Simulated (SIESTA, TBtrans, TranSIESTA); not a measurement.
**Transport through 2 layers of Pd in Cu(100), on the host's in-plane sites (relaxed at zero bias, lead layers held)**

Which level of theory is enough for the transmission of 2 layers of Pd in Cu(100), on the host's in-plane sites (relaxed at zero bias, lead layers held)? The current runs along the third cell vector; the first and last atoms are layers of the leads.

Main program and level: SIESTA 5.4.2, TranSIESTA 5.4.2 and TBtrans 5.4.2; PBE, numerical atomic orbitals (DZP), PseudoDojo norm-conserving files converted to PSML; other levels are named step by step, in the first sound run; inputs show where later runs differ.

Most raw output is cut from this account.

In doubt: a PseudoDojo file used here is known to give poor structures and forces, which bears on pressures, cells, forces and phonons.

**1. Starting point**

The cell holds 14 atoms: 12 Cu and 2 Pd. Its edges and angles: a = 2.574 Å, b = 2.574 Å, c = 26.456 Å, α = 90.0°, β = 90.0°, γ = 90.0°. Regions: left electrode layer, 4 atoms (4 Cu); scattering region, 6 atoms (4 Cu and 2 Pd); right electrode layer, 4 atoms (4 Cu). The structure's axis is c.

**2. Relaxation with the leads held**

Contact distances set the coupling to the leads, so they are relaxed before any transport step; the lead layers are held so that they stay copies of the electrode cell.

RELAX.fdf

```
SystemLabel RELAX
NumberOfAtoms 14
NumberOfSpecies 2
%block ChemicalSpeciesLabel
  1 29 Cu
  2 46 Pd
%endblock ChemicalSpeciesLabel
LatticeConstant 1.0 Ang
%block LatticeVectors
  2.573869 0.000000 0.000000
  0.000000 2.573869 0.000000
  0.000000 0.000000 26.456214
%endblock LatticeVectors
AtomicCoordinatesFormat Ang
%block AtomicCoordinatesAndAtomicSpecies
  0.000000 0.000000 0.910000 1
  1.286934 1.286934 2.730000 1
  0.000000 0.000000 4.550000 1
  1.286934 1.286934 6.370000 1
  0.000000 0.000000 8.190000 1
  1.286934 1.286934 10.010000 1
  0.000000 0.000000 12.074053 2
  1.286934 1.286934 14.382160 2
  0.000000 0.000000 16.446214 1
  1.286934 1.286934 18.266214 1
  0.000000 0.000000 20.086214 1
  1.286934 1.286934 21.906214 1
  0.000000 0.000000 23.726214 1
  1.286934 1.286934 25.546214 1
%endblock AtomicCoordinatesAndAtomicSpecies
XC.Functional GGA
XC.Authors PBE
PAO.BasisSize DZP
PAO.EnergyShift 0.01 Ry
PAO.SplitNorm 0.15
Mesh.Cutoff 250 Ry
ElectronicTemperature 800 K
Spin non-polarized
MaxSCFIterations 70
SCF.MustConverge true
SCF.DM.Tolerance 0.001
SCF.H.Tolerance 0.01 eV
SCF.Mixer.Method Pulay
SCF.Mixer.Weight 0.05
SCF.Mixer.History 10
WriteMullikenPop 1
%block kgrid.MonkhorstPack
  6 0 0 0.0
  0 6 0 0.0
  0 0 2 0.0
%endblock kgrid.MonkhorstPack
Diag.ParallelOverK true
MD.TypeOfRun Broyden
MD.Steps 16
MD.MaxForceTol 0.08 eV/Ang
MD.MaxDispl 0.15 Ang
Geometry.Must.Converge false
WriteForces true
WriteMDXmol true
%block Geometry.Constraints
  atom [1 -- 4]
  atom [11 -- 14]
%endblock Geometry.Constraints
```

Started as:

```bash
> OMP_NUM_THREADS=1 mpirun -n 4 siesta RELAX.fdf > relax.out
```

The job ended after 2.1 min (4 MPI ranks of Arm Neoverse V2, shared host; peak memory 0.91 GiB).

The steps of the relaxation:

| step | energy less that of the first step (eV) |
| --- | --- |
| 1 | 0.0000 |
| 2 | -0.0110 |
| 3 | -0.0437 |
| 4 | -0.0512 |
| 5 | -0.0786 |

The atoms that moved most (Å):

| atom | dx | dy | dz | length |
| --- | --- | --- | --- | --- |
| Cu6 | 0.000 | 0.000 | 0.136 | 0.136 |
| Cu9 | 0.000 | 0.000 | -0.136 | 0.136 |
| Cu5 | 0.000 | 0.000 | 0.070 | 0.070 |
| Cu10 | 0.000 | 0.000 | -0.070 | 0.070 |
| Pd8 | 0.000 | 0.000 | -0.040 | 0.040 |
| Pd7 | 0.000 | 0.000 | 0.040 | 0.040 |

Final coordinates:

```xyz
14
Lattice="2.5739 0.0000 0.0000 0.0000 2.5739 0.0000 0.0000 0.0000 26.4562" Properties=species:S:1:pos:R:3 pbc="T T T"
Cu    0.0000    0.0000    0.9100
Cu    1.2869    1.2869    2.7300
Cu    0.0000    0.0000    4.5500
Cu    1.2869    1.2869    6.3700
Cu    0.0000    0.0000    8.2599
Cu    1.2869    1.2869   10.1464
Pd    0.0000    0.0000   12.1137
Pd    1.2869    1.2869   14.3425
Cu    0.0000    0.0000   16.3100
Cu    1.2869    1.2869   18.1964
Cu    0.0000    0.0000   20.0862
Cu    1.2869    1.2869   21.9062
Cu    0.0000    0.0000   23.7262
Cu    1.2869    1.2869   25.5462
```

This step gave:

| Item | Value |
| --- | --- |
| free energy | -69271.5116 eV |
| Fermi energy | -1.741 eV |
| orbitals | 266 |
| largest force component on a free atom | 0.06689 eV/Å |
| geometry steps | 6 |

The path lists 5 of the run's 6 geometries; the energy of the last one is missing from the table. From the first geometry to the last the energy changes by -0.0804 eV.

**3. Bulk run of the lead**

This step: PBE, numerical atomic orbitals (DZP), PseudoDojo norm-conserving files converted to PSML; periodic bulk run (SIESTA 5.4.2).

System of this step: principal layer of the lead. The structure is cubic, space group Fm-3m (No. 225). The conventional cell has a = 3.640 Å, b = 3.640 Å, c = 3.640 Å, α = 90.00°, β = 90.00°, γ = 90.00°. Nearest to Cu lie 12 Cu at 2.57 Å.

The half-infinite leads enter through self-energies, which come from the Hamiltonian of one bulk principal layer. This run also gives the lead's Fermi level, to which the junction is matched.

ELEC.fdf

```
SystemLabel ELEC
NumberOfAtoms 4
NumberOfSpecies 2
%block ChemicalSpeciesLabel
  1 29 Cu
  2 46 Pd
%endblock ChemicalSpeciesLabel
LatticeConstant 1.0 Ang
%block LatticeVectors
  2.573869 0.000000 0.000000
  0.000000 2.573869 0.000000
  0.000000 0.000000 7.280000
%endblock LatticeVectors
AtomicCoordinatesFormat Ang
%block AtomicCoordinatesAndAtomicSpecies
  0.000000 0.000000 0.910000 1
  1.286934 1.286934 2.730000 1
  0.000000 0.000000 4.550000 1
  1.286934 1.286934 6.370000 1
%endblock AtomicCoordinatesAndAtomicSpecies
XC.Functional GGA
XC.Authors PBE
PAO.BasisSize DZP
PAO.EnergyShift 0.01 Ry
PAO.SplitNorm 0.15
Mesh.Cutoff 300 Ry
ElectronicTemperature 300 K
Spin non-polarized
MaxSCFIterations 200
SCF.MustConverge true
SCF.DM.Tolerance 0.0001
SCF.H.Tolerance 0.001 eV
SCF.Mixer.Method Pulay
SCF.Mixer.Weight 0.05
SCF.Mixer.History 10
WriteMullikenPop 1
%block kgrid.MonkhorstPack
  10 0 0 0.0
  0 10 0 0.0
  0 0 14 0.0
%endblock kgrid.MonkhorstPack
Diag.ParallelOverK true
TS.HS.Save true
TS.DE.Save true
```

Started as:

```bash
> OMP_NUM_THREADS=1 mpirun -n 4 siesta ELEC.fdf > dzp.lead.out
```

Wall time 11 s (4 MPI ranks); peak memory 0.69 GiB.

This step gave:

```
free energy                                    : -20633.3220 eV
Fermi energy                                   : -1.046 eV
orbitals                                       : 76
largest coupling past the next principal layer : 0 eV
```

SIESTA lists orbital radii in bohr. The longest on the lead's atoms, 6.29 bohr, is 3.33 Å, so two such orbitals overlap up to 6.66 Å; the nearest atoms of layers two apart are 9.28 Å apart. The projectors of the pseudopotentials let the Hamiltonian reach a little farther than the overlap.

A principal layer may touch only the next one. The stored Hamiltonian has no element past the next layer.

**4. Self-consistent junction, 0 V**

This step: PBE, numerical atomic orbitals (DZP), PseudoDojo norm-conserving files converted to PSML; open system by non-equilibrium Green functions (TranSIESTA 5.4.2).

System of this step: 2 layers of Pd in Cu(100), on the host's in-plane sites as built, then relaxed. The cell holds 14 atoms: 12 Cu and 2 Pd. Its edges and angles: a = 2.574 Å, b = 2.574 Å, c = 26.456 Å, α = 90.0°, β = 90.0°, γ = 90.0°. Regions: left electrode layer, 4 atoms (4 Cu); scattering region, 6 atoms (4 Cu and 2 Pd); right electrode layer, 4 atoms (4 Cu). The structure's axis is c.

Now the junction itself. A periodic cycle gives a start, then the density is found from Green functions with open boundaries, summed on a complex contour that starts below the deepest valence shell.

DEV.fdf

```
SystemLabel DEV
NumberOfAtoms 14
NumberOfSpecies 2
%block ChemicalSpeciesLabel
  1 29 Cu
  2 46 Pd
%endblock ChemicalSpeciesLabel
LatticeConstant 1.0 Ang
%block LatticeVectors
  2.573869 0.000000 0.000000
  0.000000 2.573869 0.000000
  0.000000 0.000000 26.456214
%endblock LatticeVectors
AtomicCoordinatesFormat Ang
%block AtomicCoordinatesAndAtomicSpecies
  0.000000 0.000000 0.910000 1
  1.286934 1.286934 2.730000 1
  0.000000 0.000000 4.550000 1
  1.286934 1.286934 6.370000 1
  -0.000000 -0.000000 8.259856 1
  1.286934 1.286934 10.146398 1
  -0.000000 -0.000000 12.113715 2
  1.286934 1.286934 14.342470 2
  -0.000000 -0.000000 16.309953 1
  1.286934 1.286934 18.196408 1
  0.000000 0.000000 20.086214 1
  1.286934 1.286934 21.906214 1
  0.000000 0.000000 23.726214 1
  1.286934 1.286934 25.546214 1
%endblock AtomicCoordinatesAndAtomicSpecies
XC.Functional GGA
XC.Authors PBE
PAO.BasisSize DZP
PAO.EnergyShift 0.01 Ry
PAO.SplitNorm 0.15
Mesh.Cutoff 300 Ry
ElectronicTemperature 300 K
Spin non-polarized
MaxSCFIterations 200
SCF.MustConverge true
SCF.DM.Tolerance 0.002
SCF.H.Tolerance 0.03 eV
TS.SCF.DM.Tolerance 0.0001
TS.SCF.H.Tolerance 2.205e-04 Ry
SCF.Mixer.Method Pulay
SCF.Mixer.Weight 0.05
SCF.Mixer.History 10
WriteMullikenPop 1
%block kgrid.MonkhorstPack
  10 0 0 0.0
  0 10 0 0.0
  0 0 2 0.0
%endblock kgrid.MonkhorstPack
%block TS.Elecs
  Left
  Right
%endblock TS.Elecs
%block TS.Elec.Left
  HS ELEC.TSHS
  DM-init bulk
  chemical-potential Left
  semi-inf-direction -A3
  electrode-position 1
  bulk true
  Eta 0.0001 eV
  Out-of-core true
  tbt.Out-of-core false
%endblock TS.Elec.Left
%block TS.Elec.Right
  HS ELEC.TSHS
  DM-init bulk
  chemical-potential Right
  semi-inf-direction +A3
  electrode-position end -1
  bulk true
  Eta 0.0001 eV
  Out-of-core true
  tbt.Out-of-core false
%endblock TS.Elec.Right
%block TS.ChemPots
  Left
  Right
%endblock TS.ChemPots
%block TS.ChemPot.Left
  mu V/2
  contour.eq
    begin
      C-Left
      T-Left
    end
%endblock TS.ChemPot.Left
%block TS.Contour.C-Left
  part circle
  from -130.0 eV + V/2 to -10 kT + V/2
  points 40
  method g-legendre
%endblock TS.Contour.C-Left
%block TS.Contour.T-Left
  part tail
  from prev to inf
  points 10
  method g-fermi
%endblock TS.Contour.T-Left
%block TS.ChemPot.Right
  mu -V/2
  contour.eq
    begin
      C-Right
      T-Right
    end
%endblock TS.ChemPot.Right
%block TS.Contour.C-Right
  part circle
  from -130.0 eV - V/2 to -10 kT - V/2
  points 40
  method g-legendre
%endblock TS.Contour.C-Right
%block TS.Contour.T-Right
  part tail
  from prev to inf
  points 10
  method g-fermi
%endblock TS.Contour.T-Right
TS.Elecs.Neglect.Principal true
TS.Contours.Eq.Pole 2.5 eV
%block TS.Contours.nEq
  neq
%endblock TS.Contours.nEq
%block TS.Contour.nEq.neq
  part line
  from -|V|/2 - 5 kT to |V|/2 + 5 kT
  delta 0.02 eV
  method mid-rule
%endblock TS.Contour.nEq.neq
Diag.ParallelOverK true
SaveElectrostaticPotential true
DM.UseSaveDM true
SolutionMethod transiesta
TS.Voltage 0 eV
TS.SCF.dQ.Converge false
TS.Contours.nEq.Eta 0.005 eV
```

Started as:

```bash
> OMP_NUM_THREADS=1 mpirun -n 4 siesta DEV.fdf > dzp.scf0.out
```

Elapsed: 17 min, on 4 MPI ranks; peak memory 0.9 GiB.

The run stopped without converging, so none of its numbers is a property of the system.

The cycle did not converge within its cap.

**5. The junction at zero bias, case periodic cell**

This step: PBE, numerical atomic orbitals (DZP), PseudoDojo norm-conserving files converted to PSML; periodic run of the junction (SIESTA 5.4.2).

Changed here: periodic cell. A periodic run needs no contour and no self-energies in its cycle; at zero bias it agrees with the open one where the leads screen well.

DEV.fdf, as its differences from that of step 4:

```diff
@@ -40,6 +40,4 @@
 SCF.MustConverge true
-SCF.DM.Tolerance 0.002
-SCF.H.Tolerance 0.03 eV
-TS.SCF.DM.Tolerance 0.0001
-TS.SCF.H.Tolerance 2.205e-04 Ry
+SCF.DM.Tolerance 0.0001
+SCF.H.Tolerance 0.001 eV
 SCF.Mixer.Method Pulay
@@ -137,5 +135,3 @@
 DM.UseSaveDM true
-SolutionMethod transiesta
-TS.Voltage 0 eV
-TS.SCF.dQ.Converge false
-TS.Contours.nEq.Eta 0.005 eV
+SolutionMethod diagon
+TS.HS.Save true
```

Started as:

```bash
> OMP_NUM_THREADS=1 mpirun -n 4 siesta DEV.fdf > periodic.scf0.out
```

Wall time 78 s (4 MPI ranks); peak memory 0.9 GiB.

Counted from each run's Fermi level, the end layer's on-site energies lie 0.050 eV from those of the bulk electrode, a step that scatters a little.

**6. Transmission at zero bias**

This step: PBE, numerical atomic orbitals (DZP), PseudoDojo norm-conserving files converted to PSML; Hamiltonian of the periodic cell between leads' self-energies (TBtrans 5.4.2).

T(E) comes from the Green function of the saved Hamiltonian with both leads attached, energy by energy.

TBT.fdf

```
TS.Voltage 0 eV
TBT.HS DEV.TSHS
%block TBT.k
  20 0 0 0.0
  0 20 0 0.0
  0 0 1 0.0
%endblock TBT.k
%block TBT.Contour.line
  from -0.62 eV to 0.62 eV
  delta 0.04 eV
  method mid-rule
%endblock TBT.Contour.line
TBT.T.Bulk true
TBT.DOS.Gf true
TBT.T.Eig 0
TBT.Elecs.Eta 0.0001 eV
%include DEV.fdf
```

Started as:

```bash
> OMP_NUM_THREADS=1 mpirun -n 4 tbtrans TBT.fdf > periodic.tbt0.out
```

Elapsed: 69 s, on 4 MPI ranks; peak memory 0.18 GiB.

This step gave:

```
transmission at the Fermi level : 0.6031
open channels of the lead       : 0.8922
conductance                     : 0.6020 G₀
conductance per area            : 7.04e14 S/m²
```

One spin. The transmission by energy, zero at the Fermi level:

| energy (eV) | transmission |
| --- | --- |
| -0.600 | 0.437 |
| -0.560 | 0.463 |
| -0.520 | 0.449 |
| -0.480 | 0.475 |
| -0.440 | 0.450 |
| -0.400 | 0.466 |
| -0.360 | 0.543 |
| -0.320 | 0.554 |
| -0.280 | 0.566 |
| -0.240 | 0.585 |
| -0.200 | 0.589 |
| -0.160 | 0.587 |
| -0.120 | 0.598 |
| -0.080 | 0.599 |
| -0.040 | 0.602 |
| 0.000 | 0.603 |
| 0.040 | 0.601 |
| 0.080 | 0.602 |
| 0.120 | 0.604 |
| 0.160 | 0.608 |
| 0.200 | 0.608 |
| 0.240 | 0.597 |
| 0.280 | 0.605 |
| 0.320 | 0.604 |
| 0.360 | 0.603 |
| 0.400 | 0.615 |
| 0.440 | 0.601 |
| 0.480 | 0.608 |
| 0.520 | 0.614 |
| 0.560 | 0.618 |
| 0.600 | 0.622 |

At the mean Fermi level; k in fractions of b1, b2. Transmission by k, the first 40 of 202 rows:

| k1 | k2 | weight | t |
| --- | --- | --- | --- |
| -0.45 | 0 | 0.005 | 0.9767 |
| -0.4 | 0 | 0.005 | 0.9776 |
| -0.35 | 0 | 0.005 | 0.9849 |
| -0.3 | 0 | 0.005 | 0.9949 |
| -0.25 | 0 | 0.005 | 0.9986 |
| -0.2 | 0 | 0.005 | 0.9985 |
| -0.15 | 0 | 0.005 | 0.987 |
| -0.1 | 0 | 0.005 | 0.9243 |
| -0.05 | 0 | 0.005 | 0.9143 |
| 0 | 0 | 0.0025 | 0.9999 |
| 0.5 | 0 | 0.0025 | 1.80e-10 |
| -0.45 | 0.05 | 0.005 | 0.6272 |
| -0.4 | 0.05 | 0.005 | 0.9989 |
| -0.35 | 0.05 | 0.005 | 0.9892 |
| -0.3 | 0.05 | 0.005 | 0.994 |
| -0.25 | 0.05 | 0.005 | 0.9979 |
| -0.2 | 0.05 | 0.005 | 0.9991 |
| -0.15 | 0.05 | 0.005 | 0.9951 |
| -0.1 | 0.05 | 0.005 | 0.9577 |
| -0.05 | 0.05 | 0.005 | 0.8935 |
| 0 | 0.05 | 0.005 | 0.9143 |
| 0.05 | 0.05 | 0.005 | 0.8935 |
| 0.1 | 0.05 | 0.005 | 0.9577 |
| 0.15 | 0.05 | 0.005 | 0.9951 |
| 0.2 | 0.05 | 0.005 | 0.9991 |
| 0.25 | 0.05 | 0.005 | 0.9979 |
| 0.3 | 0.05 | 0.005 | 0.994 |
| 0.35 | 0.05 | 0.005 | 0.9892 |
| 0.4 | 0.05 | 0.005 | 0.9989 |
| 0.45 | 0.05 | 0.005 | 0.6272 |
| 0.5 | 0.05 | 0.005 | 4.96e-10 |
| -0.45 | 0.1 | 0.005 | 0.1558 |
| -0.4 | 0.1 | 0.005 | 0.7409 |
| -0.35 | 0.1 | 0.005 | 0.9948 |
| -0.3 | 0.1 | 0.005 | 0.9981 |
| -0.25 | 0.1 | 0.005 | 0.9995 |
| -0.2 | 0.1 | 0.005 | 0.9998 |
| -0.15 | 0.1 | 0.005 | 0.9996 |
| -0.1 | 0.1 | 0.005 | 0.9969 |
| -0.05 | 0.1 | 0.005 | 0.9577 |

Mulliken DOS an atom, one spin over height of the atomic layer and energy from the Fermi level.

Ten even steps from '0' (0.02 states/eV) to '9' (1.60 states/eV), each cell a mean:
```
200002
200002
200002
201102
201102
200002
301103
901109
200002
100001
300003
301103
101101
101101
101101
102201
202202
705507
104401
104401
115511
214412
```
Columns: height of the atomic layer (Å) from 8.26 to 18.2 (not evenly spaced); rows upwards: energy from the Fermi level (eV) from -0.6 to 0.6.

One spin. Open channels of the lead against energy, zero at the Fermi level:

| energy (eV) | open channels of the lead |
| --- | --- |
| -0.600 | 0.832 |
| -0.560 | 0.852 |
| -0.520 | 0.852 |
| -0.480 | 0.862 |
| -0.440 | 0.862 |
| -0.400 | 0.882 |
| -0.360 | 0.882 |
| -0.320 | 0.882 |
| -0.280 | 0.882 |
| -0.240 | 0.882 |
| -0.200 | 0.852 |
| -0.160 | 0.852 |
| -0.120 | 0.892 |
| -0.080 | 0.892 |
| -0.040 | 0.912 |
| 0.000 | 0.892 |
| 0.040 | 0.892 |
| 0.080 | 0.892 |
| 0.120 | 0.912 |
| 0.160 | 0.912 |
| 0.200 | 0.912 |
| 0.240 | 0.912 |
| 0.280 | 0.932 |
| 0.320 | 0.952 |
| 0.360 | 0.952 |
| 0.400 | 0.952 |
| 0.440 | 0.952 |
| 0.480 | 0.952 |
| 0.520 | 0.952 |
| 0.560 | 0.972 |
| 0.600 | 0.972 |

One spin; device region. Density of states, device against energy, zero at the Fermi level; read off at these points:

| energy (eV) | density of states, device (states/eV) |
| --- | --- |
| -0.600 | 2.61 |
| -0.560 | 2.99 |
| -0.480 | 2.14 |
| -0.440 | 2.42 |
| -0.360 | 4.82 |
| -0.320 | 1.94 |
| -0.240 | 1.60 |
| -0.200 | 1.28 |
| -0.160 | 1.22 |
| -0.080 | 1.12 |
| -0.040 | 1.59 |
| 0.000 | 2.23 |
| 0.040 | 1.19 |
| 0.080 | 1.06 |
| 0.160 | 1.89 |
| 0.200 | 4.39 |
| 0.240 | 2.14 |
| 0.320 | 1.19 |
| 0.360 | 1.24 |
| 0.400 | 1.98 |
| 0.440 | 1.25 |
| 0.480 | 1.15 |
| 0.560 | 1.16 |
| 0.600 | 1.16 |

The conductance is 0.602 G0. The layers next to the electrodes carry up to 4.3 times the density of states of their neighbours, as a mean over the energy window, which a clean join to the bulk electrodes would not give, so these densities of states aren't the junction's own. In two junctions of this kind that were run again with their own Hamiltonian in the electrode layers, the excess vanished and the conductance moved by 4 and 5 % (one of them with a smaller broadening too); single k-points can move more. By hand: With G0 = 2e²/h = 77.48 µS, G = 0.602 × 77.48 µS = 46.6 µS, a resistance of 21.4 kΩ a cell. Per area that is a resistance of 0.00142 Ω µm², or 0.467 fΩ m² once the contact resistance of the lead's 0.8969 channels (thermal mean) is taken off.

**7. Self-consistent junction, 0 V, case basis SZP, periodic cell**

This step: PBE, numerical atomic orbitals (SZP), PseudoDojo norm-conserving files converted to PSML; periodic run of the junction (SIESTA 5.4.2).

Changed here: basis SZP, periodic cell. A smaller basis is cheaper as a rule and a larger one more complete; the conductance shows what that is worth. The electrode was run again at this level first.

DEV.fdf, as its differences from that of step 5:

```diff
@@ -32,3 +32,3 @@
 XC.Authors PBE
-PAO.BasisSize DZP
+PAO.BasisSize SZP
 PAO.EnergyShift 0.01 Ry
```

Started as:

```bash
> OMP_NUM_THREADS=1 mpirun -n 4 siesta DEV.fdf > szp.scf0.out
```

Wall time 47 s (4 MPI ranks); peak memory 0.83 GiB.

Counted from each run's Fermi level, the end layer's on-site energies lie 0.054 eV from those of the bulk electrode, a step that scatters a little.

**8. T(E) at 0 V**

This step: PBE, numerical atomic orbitals (SZP), PseudoDojo norm-conserving files converted to PSML; Hamiltonian of the periodic cell between leads' self-energies (TBtrans 5.4.2).

TBT.fdf is that of step 6.

Started as:

```bash
> OMP_NUM_THREADS=1 mpirun -n 4 tbtrans TBT.fdf > szp.tbt0.out
```

The job ended after 26 s (4 MPI ranks; peak memory 0.21 GiB).

One spin. Table of transmission by energy, zero at the Fermi level:

energy (eV), transmission and a bar from the least value:
```
   -0.600      0.413 
   -0.560      0.435 ####
   -0.520      0.463 #########
   -0.480      0.455 #######
   -0.440      0.453 #######
   -0.400      0.492 ##############
   -0.360      0.514 ##################
   -0.320      0.535 #####################
   -0.280      0.564 ##########################
   -0.240      0.569 ###########################
   -0.200      0.572 ############################
   -0.160      0.583 ##############################
   -0.120      0.584 ##############################
   -0.080      0.585 ##############################
   -0.040      0.585 ##############################
    0.000      0.583 ##############################
    0.040      0.581 #############################
    0.080      0.579 #############################
    0.120      0.576 ############################
    0.160      0.573 ############################
    0.200      0.566 ###########################
    0.240      0.553 ########################
    0.280      0.525 ####################
    0.320      0.531 #####################
    0.360      0.524 ###################
    0.400      0.517 ##################
    0.440      0.513 #################
    0.480      0.513 ##################
    0.520      0.506 ################
    0.560      0.506 ################
    0.600      0.511 #################
```

The conductance is 0.583 G0, 3.2 % under that of the case periodic cell. The layers next to the electrodes carry up to 3.1 times the density of states of their neighbours, as a mean over the energy window, which a clean join to the bulk electrodes would not give, so these densities of states aren't the junction's own. In two junctions of this kind that were run again with their own Hamiltonian in the electrode layers, the excess vanished and the conductance moved by 4 and 5 % (one of them with a smaller broadening too); single k-points can move more. Per area that is a resistance of 0.00147 Ω µm², or 0.524 fΩ m² once the contact resistance of the lead's 0.9071 channels (thermal mean) is taken off.

[end of part 1 of 2]

[Logs are printed without paths, hosts, clocks, repeated set-up lines and the standing remarks that a program may print on its own settings, such as how far it seeks lower states.]

[Hosts, paths, dates, database ids (printed as entryN), source tags and the programs' standing remarks are cut or masked in the printed files.]
